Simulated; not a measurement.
# Gaps and forces of Ge(100) slab, H on both faces (72 atoms) up the ladder of functionals, part 2 of 2

Aim: see how levels and forces of Ge(100) slab, H on both faces (72 atoms) change from semilocal to hybrid functionals, and at what cost.

Kohn-Sham DFT, PBE, PAW (set soft_2), plane waves.

The cell: 36 Ge and 36 H. Only the Γ point is sampled, in a cell whose shortest periodic width is 12 Å.

So far. Step 3 (Functional HSE06): Forces differ from the reference by 106 meV/Å r.m.s., 30 % of their size; the gap by +0.92 eV. It took 4.4 min and 19 cycles; the reference's time can't be set against it, since the two runs asked for unlike analyses.

## 4. Functional r2SCAN (500 eV)

The meta-GGA r2SCAN uses the kinetic energy density as well as the density and its gradient. Besides, the cutoff goes from 420 to 500 eV.

This step: Kohn-Sham DFT, r2SCAN, PAW (set soft_2), plane waves.

File input.yaml:

```yaml
crystal:
  lattice:
    - [12.00243, 0.0, 0.0]
    - [0.0, 12.00243, 0.0]
    - [0.0, 0.0, 18.01019]
  atoms:
    [... the 72 atom lines of step 2 ...]
kpoints:
  mp_grid: { grid: [1, 1, 1] }
hamiltonian:
  xc: r2scan
scf:
  occupations: { method: fixed }
output:
  forces: true
  populations: true
  dos:
    method: { smearing: { sigma: 0.08 } }
    de: 0.1
    projected:
      site_lists:
        Ge: [Ge]
        H: [H]
        slab: [0, 1, 2, 3, 4, 5, 6, 7, 8, 9, 10, 11, 12, 13, 14, 15, 16, 17, 18, 19, 20, 21, 22, 23, 24, 25, 26, 27, 28, 29, 30, 31, 32, 33, 34, 35]
        hydrogen: [36, 37, 38, 39, 40, 41, 42, 43, 44, 45, 46, 47, 48, 49, 50, 51, 52, 53, 54, 55, 56, 57, 58, 59, 60, 61, 62, 63, 64, 65, 66, 67, 68, 69, 70, 71]
  eigenvalues: true
```

Run with:

```
> dft run input.yaml --threads 4 --pin off --max-ram 8192MiB --backend cpu --events-out ev --progress --plain --runs-dir out
```

Numbers of over 12 decimals in the logs are rounded to 6 here.

The log of the run:

```text
[...]
Crystal: 72 atoms, lattice volume = 2594.518 Å³
Basis set: ecut = 500 eV, 65833 PW (Γ), exchange–correlation on 360×360×540 points (64 copies of the dense FFT grid, shifted against one another)
Bands: 342, of which v1, the nominal top of the filled ones, is band 270 counted from 1 (269 counted from 0)
Symmetry: 1 space group operations
[...]
k-points: 1
[...]
SCF iter   1: F=—  HF=-155462.255234 eV  |F-HF|=—  |Δ(HF+E_count)|=         —  Δρ=4.72e-3  dr2=4.55e-1  dr2_τ=2.23e-1  ethr=1.77e-3  ⟨swp⟩=5.0  Hψ=1069  notcnv=0  defer=67
[...]
SCF iter   9: F=—  HF=-155461.928266 eV  |F-HF|=—  |Δ(HF+E_count)|=   2.31e-7  Δρ=2.56e-6  dr2=1.62e-7  dr2_τ=3.34e-9  ethr=3.92e-10  ⟨swp⟩=2.0  Hψ=547  notcnv=0  defer=65
SCF iter  10: F=-155461.928267 eV  HF=-155461.928267 eV  |F-HF|=1.55e-8  |Δ(HF+E_count)|=   1.90e-7  Δρ=5.85e-7  dr2=6.00e-9  dr2_τ=1.95e-10  ethr=1.85e-11  ⟨swp⟩=18.0  Hψ=2037  notcnv=0
SCF 1 converged in 10 iterations: F = -155461.928267 eV  dr2 = 6.00e-9
[...]
SCF converged after 10 iterations
Free energy (F): -155461.928267 eV
[...]
Internal energy: -155461.928267 eV  (E = F + TS)
E sigma→0 (E₀):  -155461.928267 eV
Fermi energy:    -0.753463 eV
[...]
Σ components = -155461.928267   (vs F -155461.928267, Δ=0.00e0)
--- Forces (eV/Å), atoms counted from 1 ---
  atom   1  Ge     0.42452450    -0.69428149     0.97680121
  atom   2  Ge    -0.00453792    -0.41242763    -0.17101338
  atom   3  Ge     0.05431874     0.29222886     0.32689581
  atom   4  Ge    -0.50881391    -0.28685683    -0.06754501
[...]
atom  72  H      0.02439674    -0.02837475     0.23314434
  max |Σ_I F_I| component: 1.09e-5 eV/Å
--- Band table (eV) ---
[...]
--- Löwdin populations: 72 sites ---
  site symbol       q [e]
     0     Ge     13.8155
     1     Ge     13.9992
     2     Ge     13.9984
[...]
71      H      1.0416
  spilling = 0.003332 (of n_electrons = 540.000000)
```

It took 53 s on 4 threads of Intel Xeon Platinum 8488C (Sapphire Rapids), shared host; peak memory 6.3 GiB; 3.4 min of CPU time.

Forces differ from the reference by 114 meV/Å r.m.s., 32 % of their size; the gap by +0.42 eV. It took 53 s and 10 cycles; the reference's time can't be set against it, since the two runs asked for unlike analyses.

## 5. Functional LDA

LDA has no gradient correction and tends to overbind.

This step: Kohn-Sham DFT, LDA, PAW (set soft_2), plane waves.

input.yaml: that of step 4 with these lines changed.

```diff
@@ -10,3 +10,3 @@
 hamiltonian:
-  xc: r2scan
+  xc: lda
 scf:
```

The log of the run:

```text
[...]
Crystal: 72 atoms, lattice volume = 2594.518 Å³
Basis set: ecut = 420 eV, 50653 PW (Γ)
Bands: 342, of which v1, the nominal top of the filled ones, is band 270 counted from 1 (269 counted from 0)
Symmetry: 1 space group operations
[...]
k-points: 1
[...]
SCF iter   1: F=—  HF=-152310.372632 eV  |F-HF|=—  |Δ(HF+E_count)|=         —  Δρ=5.82e-3  dr2=1.64e0  ethr=1.77e-3  ⟨swp⟩=5.0  Hψ=1069  notcnv=0  defer=66
[...]
SCF iter   8: F=—  HF=-152309.921368 eV  |F-HF|=—  |Δ(HF+E_count)|=   4.81e-4  Δρ=5.67e-6  dr2=1.75e-6  ethr=2.37e-9  ⟨swp⟩=2.0  Hψ=394  notcnv=0  defer=65
SCF iter   9: F=-152309.921368 eV  HF=-152309.921368 eV  |F-HF|=6.96e-8  |Δ(HF+E_count)|=   2.44e-7  Δρ=2.07e-6  dr2=9.80e-8  ethr=1.85e-11  ⟨swp⟩=19.0  Hψ=2049  notcnv=0
SCF 1 converged in 9 iterations: F = -152309.921368 eV  dr2 = 9.80e-8
[...]
SCF converged after 9 iterations
Free energy (F): -152309.921368 eV
[...]
Internal energy: -152309.921368 eV  (E = F + TS)
E sigma→0 (E₀):  -152309.921368 eV
Fermi energy:    -0.757250 eV
[...]
Σ components = -152309.921368   (vs F -152309.921368, Δ=0.00e0)
--- Forces (eV/Å), atoms counted from 1 ---
  atom   1  Ge     0.38762612    -0.68117934     1.25973776
  atom   2  Ge    -0.00755550    -0.38211563    -0.14585532
  atom   3  Ge     0.04797549     0.27599690     0.28839023
  atom   4  Ge    -0.45631671    -0.29109293    -0.41265437
[...]
atom  72  H      0.02228729     0.22232736     0.29375630
  max |Σ_I F_I| component: 9.42e-5 eV/Å
--- Band table (eV) ---
[...]
--- Löwdin populations: 72 sites ---
  site symbol       q [e]
     0     Ge     13.8857
     1     Ge     13.9944
     2     Ge     13.9938
[...]
71      H      1.0172
  spilling = 0.002816 (of n_electrons = 540.000000)
```

Wall time 18 s (4 threads); peak memory 2.5 GiB.

Forces differ from the reference by 97 meV/Å r.m.s., 27 % of their size; the gap by -0.16 eV.

## 6. Functional PBEsol

PBEsol restores the gradient expansion of exchange for slowly varying densities and usually gives shorter bonds in solids than PBE.

This step: Kohn-Sham DFT, PBEsol, PAW (set soft_2), plane waves.

input.yaml: that of step 5 with these lines changed.

```diff
@@ -10,3 +10,3 @@
 hamiltonian:
-  xc: lda
+  xc: pbesol
 scf:
```

The log of the run:

```text
[...]
Crystal: 72 atoms, lattice volume = 2594.518 Å³
Basis set: ecut = 420 eV, 50653 PW (Γ), exchange–correlation on 162×162×250 points (8 copies of the dense FFT grid, shifted against one another)
Bands: 342, of which v1, the nominal top of the filled ones, is band 270 counted from 1 (269 counted from 0)
Symmetry: 1 space group operations
[...]
k-points: 1
[...]
SCF iter   1: F=—  HF=-153672.402504 eV  |F-HF|=—  |Δ(HF+E_count)|=         —  Δρ=3.38e-3  dr2=7.66e-1  ethr=1.77e-3  ⟨swp⟩=5.0  Hψ=1069  notcnv=0  defer=66
[...]
SCF iter   8: F=—  HF=-153672.230023 eV  |F-HF|=—  |Δ(HF+E_count)|=   1.90e-6  Δρ=5.16e-6  dr2=1.04e-6  ethr=8.71e-10  ⟨swp⟩=2.0  Hψ=362  notcnv=0  defer=65
SCF iter   9: F=-153672.230024 eV  HF=-153672.230024 eV  |F-HF|=2.84e-7  |Δ(HF+E_count)|=   7.63e-7  Δρ=2.02e-6  dr2=7.12e-8  ethr=1.85e-11  ⟨swp⟩=18.0  Hψ=1993  notcnv=0
SCF 1 converged in 9 iterations: F = -153672.230024 eV  dr2 = 7.12e-8
[...]
SCF converged after 9 iterations
Free energy (F): -153672.230024 eV
[...]
Internal energy: -153672.230024 eV  (E = F + TS)
E sigma→0 (E₀):  -153672.230024 eV
Fermi energy:    -0.592465 eV
[...]
Σ components = -153672.230024   (vs F -153672.230024, Δ=0.00e0)
--- Forces (eV/Å), atoms counted from 1 ---
  atom   1  Ge     0.40641927    -0.69083251     1.17710678
  atom   2  Ge    -0.00208875    -0.40022848    -0.14866275
  atom   3  Ge     0.04670754     0.28589734     0.29336744
  atom   4  Ge    -0.47129036    -0.29559531    -0.31292660
[...]
atom  72  H      0.02231222     0.24211786     0.35467077
  max |Σ_I F_I| component: 1.42e-5 eV/Å
--- Band table (eV) ---
[...]
--- Löwdin populations: 72 sites ---
  site symbol       q [e]
     0     Ge     13.8587
     1     Ge     13.9989
     2     Ge     13.9982
[...]
71      H      1.0260
  spilling = 0.002951 (of n_electrons = 540.000000)
```

Run time: 17 s. Hardware: 4 threads; peak memory 2.7 GiB; 65 s of CPU time.

Forces differ from the reference by 64 meV/Å r.m.s., 18 % of their size; the gap by -0.027 eV.

## 7. What each setting buys

Differences are against the plane-wave reference (Kohn-Sham DFT, PBE, PAW (set soft_2), plane waves), whose r.m.s. force component is 0.354 eV/Å. Times are for 4 threads of Intel Xeon Platinum 8488C (Sapphire Rapids), shared host. The reference's time includes grids, which some other runs skip.

```csv
run,"Δ force, r.m.s. (meV/Å)",share of r.m.s. force (%),Δ gap (eV),cycles,time,host memory (GiB)
reference,-,-,-,9,22 s,2.7
functional HSE06,106,29.9,0.920,19,4.4 min,6.3
functional r2SCAN (500 eV),114,32.2,0.416,10,53 s,6.3
functional LDA,96.8,27.3,-0.156,9,18 s,2.5
functional PBEsol,63.8,18.0,-0.0272,9,17 s,2.7
```

## 8. The reference in detail

The comparisons rest on this run, so its electronic structure is set out here.

Length of the force by element:

```csv
element,coordination,atoms,mean length of the force (eV/Å),spread,least,most
Ge,all,36,0.665,0.274,0.227,1.30
H,all,36,0.436,0.214,0.173,0.916
```

Löwdin charges by element (they lack the spilled electrons, 0.023 e an atom on average):

```csv
element,coordination,atoms,mean charge (e),spread,least,most
Ge,all,36,0.0851,0.0831,-0.0022,0.177
H,all,36,-0.0385,0.0019,-0.0431,-0.0349
```

By region:

```csv
region,atoms,mean length of the force (eV/Å)
slab,36,0.665
hydrogen,36,0.436
```

Density of states as counts of states in windows of 1 eV (from the Fermi level), total and the larger projections:

```csv
from (eV),to (eV),total,slab,Ge p,Ge s,H s,hydrogen
-14,-12,0.0,0.0,0.0,0.0,0.0,0.0
-12,-11,2.0,1.7,0.1,1.6,0.2,0.2
-11,-10,10.2,8.8,1.7,7.2,1.2,1.2
-10,-9,22.2,18.1,3.8,14.3,3.9,3.9
-9,-8,8.5,6.2,1.6,4.6,2.2,2.2
-8,-7,11.2,8.7,2.8,5.9,2.4,2.4
-7,-6,12.0,9.7,4.7,5.1,2.1,2.1
-6,-5,7.6,5.7,3.2,2.5,1.8,1.8
-5,-4,26.1,14.5,11.7,2.7,11.3,11.3
-4,-3,7.6,6.6,6.5,0.1,0.9,0.9
-3,-2,20.7,17.6,17.1,0.5,2.9,2.9
-2,-1,34.0,27.2,26.7,0.5,6.6,6.6
-1,0,17.1,15.3,15.2,0.0,1.7,1.7
0,1,0.9,0.9,0.9,0.0,0.0,0.0
1,2,10.3,9.1,4.4,4.7,0.7,0.7
2,3,22.4,18.7,13.0,5.6,2.1,2.1
3,4,22.2,15.6,13.0,2.6,3.0,3.0
4,5,39.9,20.9,16.9,4.0,5.0,5.0
```

The curve was stored every 0.100 eV, coarse against its broadening of 0.08 eV, so these counts are rough.

With fixed occupations the program's Fermi level is the highest filled level; weight inside the gap is the broadening of levels at its edges.

Between -24 and -14 eV lie 360 more states.

The levels nearest the highest filled one (over half full), pooled over k-points and spins:

```csv
level less the highest filled one (eV),occupation
-0.523,2
-0.466,2
-0.252,2
-0.113,2
-0.0913,2
0,2
1.69,0
1.87,0
1.89,0
1.91,0
1.95,0
2.05,0
```

Planar average of the electrostatic potential energy along the normal, with the Fermi level as zero, after a running mean with a triangular window 4 Å wide at its base:

```csv
height (Å),potential energy (eV)
0.0,4.73
0.6,4.72
1.0,4.72
1.6,4.72
2.0,4.72
2.6,4.71
3.0,4.70
3.6,4.64
4.0,4.45
4.6,3.81
5.0,2.98
5.6,1.44
6.2,-0.29
6.6,-1.43
7.2,-2.49
7.6,-2.94
8.2,-3.24
8.6,-3.29
9.2,-3.29
9.7,-3.28
10.2,-3.05
10.7,-2.65
11.2,-1.71
11.7,-0.64
12.2,1.06
12.8,2.68
13.3,3.62
13.8,4.38
14.3,4.64
14.8,4.73
15.3,4.74
15.8,4.74
16.3,4.74
16.9,4.73
17.3,4.73
17.9,4.73
```

Electrostatic potential energy in the cb plane at fractional x = 0.165, with atoms of Ge and H within 0.2 Å of it. With pseudopotentials it is smooth inside the atoms' cores, unlike the true potential.

Ten even steps from '0' (-35 eV) to '9' (4 eV), each cell a mean:
```
99999999999999669999999984001589999999999999
99999999999998127889999997545479999999999999
99999999999999752258999999987049999999999999
99999999999999710016999999999789999999999999
99999999999999720027999999998579999999999999
99999999999999544468999998876049999999999999
99999999999998228899999986213689999999999999
99999999999999889999999983000489999999999999
99999999999999569999999984001589999999999999
99999999999998127789999998545589999999999999
99999999999999742248999999986059999999999999
99999999999999710016999999999789999999999999
99999999999999720027999999998589999999999999
99999999999999544468999999875069999999999999
99999999999998138899999996323689999999999999
99999999999999889999999983000489999999999999
99999999999999669999999984001589999999999999
99999999999998227789999997544379999999999999
99999999999999742248999999886159999999999999
99999999999999710016999999999899999999999999
99999999999999720027999999998579999999999999
99999999999999544578999999876059999999999999
99999999999998128999999986323689999999999999
99999999999999789999999983000489999999999999
```
Columns run along c (18.0 Å; values clipped at the 3rd and 97th percentile), rows up along b (12.0 Å). Atoms in or near the plane, at fractional coordinates: Ge at (0.38, 0.17), Ge at (0.62, 0.00), Ge at (0.38, 0.50), Ge at (0.62, 0.33), Ge at (0.38, 0.83), Ge at (0.62, 0.67), H at (0.33, 0.06), H at (0.33, 0.27), H at (0.67, 0.90), H at (0.67, 0.10), H at (0.33, 0.40), H at (0.33, 0.60), H at (0.67, 0.44), H at (0.67, 0.23) and more.

Valence density in the cb plane at fractional x = 0.165, with atoms of Ge and H within 0.2 Å of it. It is the smooth field of the valence electrons, not physical close to the nuclei.

Ten steps, logarithmic in the rise over the least value, from '0' (0 e/Å³) to '9' (31 e/Å³), each cell a mean:
```
00000000000000221000000012685210000000000000
00000000000001332100000001222310000000000000
00000000000000234421000000012320000000000000
00000000000000149941000000001110000000000000
00000000000000138841000000001210000000000000
00000000000001233210000000112320000000000000
00000000000001331100000001343210000000000000
00000000000000110000000012796210000000000000
00000000000000221000000012685210000000000000
00000000000001332100000001122210000000000000
00000000000001234421000000012320000000000000
00000000000000149941000000001110000000000000
00000000000000137841000000001210000000000000
00000000000001232210000000112320000000000000
00000000000001331000000001343210000000000000
00000000000000110000000012796210000000000000
00000000000000221000000012685210000000000000
00000000000001332100000001223320000000000000
00000000000001234421000000012320000000000000
00000000000000149941000000001110000000000000
00000000000000137731000000001210000000000000
00000000000001232210000000112320000000000000
00000000000001331000000001343210000000000000
00000000000000110000000012796210000000000000
```
Columns run along c (18.0 Å), rows up along b (12.0 Å). Atoms in or near the plane, at fractional coordinates: Ge at (0.38, 0.17), Ge at (0.62, 0.00), Ge at (0.38, 0.50), Ge at (0.62, 0.33), Ge at (0.38, 0.83), Ge at (0.62, 0.67), H at (0.33, 0.06), H at (0.33, 0.27), H at (0.67, 0.90), H at (0.67, 0.10), H at (0.33, 0.40), H at (0.33, 0.60), H at (0.67, 0.44), H at (0.67, 0.23) and more.

Mean Löwdin charges: Ge +0.09, H -0.04 e (they miss 0.31 % of the electrons, so they add up to more than the cell's charge). Charges this small depend on the projection, at times even in sign. The largest share in the top eV of filled states is Ge p (90 % of the projected weight), and in the lowest eV of empty states Ge p (52 % of the projected weight). The potential stands 4.74 eV above the highest filled level over the upper face and 4.72 eV under the lower one, a reading of the ionisation potential at this level on the run's k-points.

## 9. Local order

Bonds and neighbours are counted at the geometry of the runs.

Normalised to the volume that the atoms fill. g(r), total and by pair (bins of 0.1 Å):

```csv
r (Å),total,Ge-Ge,Ge-H,H-H
1.35,0.00,0.00,0.00,0.00
1.45,1.97,0.00,1.64,4.60
1.55,6.38,0.00,9.39,6.73
1.65,0.00,0.00,0.00,0.00
1.75,0.00,0.00,0.00,0.00
1.85,0.00,0.00,0.00,0.00
1.95,0.00,0.00,0.00,0.00
2.05,0.00,0.00,0.00,0.00
2.15,0.00,0.00,0.00,0.00
2.25,0.00,0.00,0.00,0.00
2.35,0.06,0.25,0.00,0.00
2.45,3.64,12.00,0.00,2.59
2.55,0.56,0.67,0.00,1.56
2.65,0.00,0.00,0.00,0.00
2.75,0.00,0.00,0.00,0.00
2.85,0.96,0.00,1.91,0.00
2.95,0.58,0.00,1.17,0.00
3.05,0.00,0.00,0.00,0.00
3.15,0.00,0.00,0.00,0.00
3.25,1.07,0.00,2.14,0.00
3.35,1.29,0.00,2.58,0.00
3.45,0.00,0.00,0.00,0.00
3.55,0.00,0.00,0.00,0.00
3.65,0.00,0.00,0.00,0.00
3.75,0.00,0.00,0.00,0.00
3.85,0.00,0.00,0.00,0.00
3.95,2.75,7.53,0.00,3.45
4.05,2.55,5.38,0.91,2.99
4.15,1.07,0.00,2.14,0.00
4.25,2.62,0.00,3.97,2.52
4.35,0.90,0.00,1.64,0.31
4.45,0.00,0.00,0.00,0.00
4.55,0.00,0.00,0.00,0.00
4.65,1.51,5.18,0.00,0.85
4.75,1.12,3.01,0.00,1.47
4.85,0.08,0.00,0.15,0.00
4.95,0.94,0.00,1.88,0.00
5.05,0.04,0.00,0.09,0.00
5.15,0.27,0.00,0.54,0.00
5.25,0.57,0.00,1.14,0.00
5.35,1.00,0.00,2.01,0.00
5.45,0.13,0.00,0.00,0.53
5.55,0.12,0.09,0.00,0.37
5.65,1.48,2.95,0.00,2.95
```

Bonds by pair of elements; cutoffs follow the first minimum of g(r), held within bounds set by covalent radii, and pairs that aren't listed don't count as bonded:

```csv
pair A-B,cutoff (Å),bonds,mean length (Å),spread (Å),shortest (Å),B about A,A about B
Ge-Ge,2.88,54,2.45,0.028,2.38,3,3
Ge-H,1.89,36,1.53,0.027,1.47,1,1
```

How many atoms have how many bonded neighbours:

```csv
element,mean,1,4
Ge,4,0,36
H,1,36,0
```

First main peaks of g(r), for some of the pairs, lie near 2.45 Å (Ge-Ge), 1.53 Å (Ge-H) and 1.51 Å (H-H). By these cutoffs all Ge atoms have 4 and all H atoms have 1 bonded neighbour.

Local excerpt of 15 atoms (numbers count through the whole input) about Ge8, whose charge lies farthest from its element's mean; x, y, z are measured from there.

```csv
atom,x,y,z,distance (Å),bonds,Löwdin charge (e),Fx,Fy,Fz (eV/Å)
Ge8,0.00,0.00,0.00,0.00,4,0.18,0.26,0.76,-1.02
H44,0.00,-1.18,0.88,1.47,1,-0.04,-0.01,-0.62,0.68
H43,0.04,1.26,0.86,1.53,1,-0.04,-0.03,-0.17,0.14
Ge3,-1.98,0.02,-1.43,2.44,4,0.00,0.05,0.29,0.32
Ge15,2.04,0.02,-1.42,2.48,4,0.00,-0.29,0.17,0.43
H48,0.05,2.74,0.87,2.88,1,-0.04,0.03,0.70,-0.23
H40,0.03,-2.74,0.89,2.88,1,-0.04,0.06,-0.14,0.14
Ge2,-1.97,-1.94,-2.84,3.96,4,0.00,0.00,-0.42,-0.17
Ge32,-3.97,0.02,-0.01,3.97,4,0.16,0.05,0.05,0.49
Ge4,0.06,-3.98,0.00,3.98,4,0.17,-0.49,-0.30,-0.11
Ge6,-1.96,2.05,-2.80,3.99,4,0.00,-0.29,-0.41,-0.33
Ge14,2.07,-1.96,-2.80,4.00,4,0.00,-0.55,-0.14,-0.67
Ge20,4.00,0.02,0.01,4.00,4,0.16,0.43,0.41,-0.25
Ge18,2.03,2.05,-2.79,4.01,4,0.00,-0.11,-0.36,-0.85
Ge12,0.06,4.05,-0.01,4.05,4,0.17,0.01,-0.62,0.16
```

The column of bonds counts only the pairs Ge-Ge within 2.88 Å, Ge-H within 1.89 Å; other neighbours, such as metal atoms beside each other in a compound, aren't counted, and periodic images can show an atom twice.

## 10. Summary of results

```
free energy per atom                             : -2155.1961 eV/atom
r.m.s. force component                           : 0.3544 eV/Å
gap (highest filled to lowest empty level) : 1.691 eV
potential in mid-vacuum, over the Fermi level    : 4.729 eV
wall time of the 5 DFT runs                      : 6.2 min
```

In words: In order of size, the gap is 1.53 eV (LDA), 1.66 eV (PBEsol), 1.69 eV (PBE), 2.11 eV (r2SCAN) and 2.61 eV (HSE06). Among the changes of functional, dispersion, potentials or spin set against this reference, functional r2SCAN (500 eV) moves the forces most, by 114 meV/Å r.m.s. (32 %). The gap changes by +0.92 eV with HSE06.

Between filled and empty levels lie 1.69 eV at Γ alone; the mesh holds the band edges only if they fold onto it, so the gap at this level can be narrower or closed, and states at the surface or the caps may set it. The potential stands 4.74 eV above the highest filled level over the upper face and 4.72 eV under the lower one, a reading of the ionisation potential at this level on the run's k-points. Counting bonds as in the table, all Ge atoms have 4 and all H atoms have 1 bonded neighbour.

What to keep in mind: The geometry was built by rule, was displaced at random and isn't relaxed at this level: its force components are 0.35 eV/Å r.m.s.

[Logs are printed without paths, hosts, clocks, repeated set-up lines and the standing remarks that a program may print on its own settings, such as how far it seeks lower states.]

[Hosts, paths, dates, database ids (printed as entryN), source tags and the programs' standing remarks are cut or masked in the printed files.]
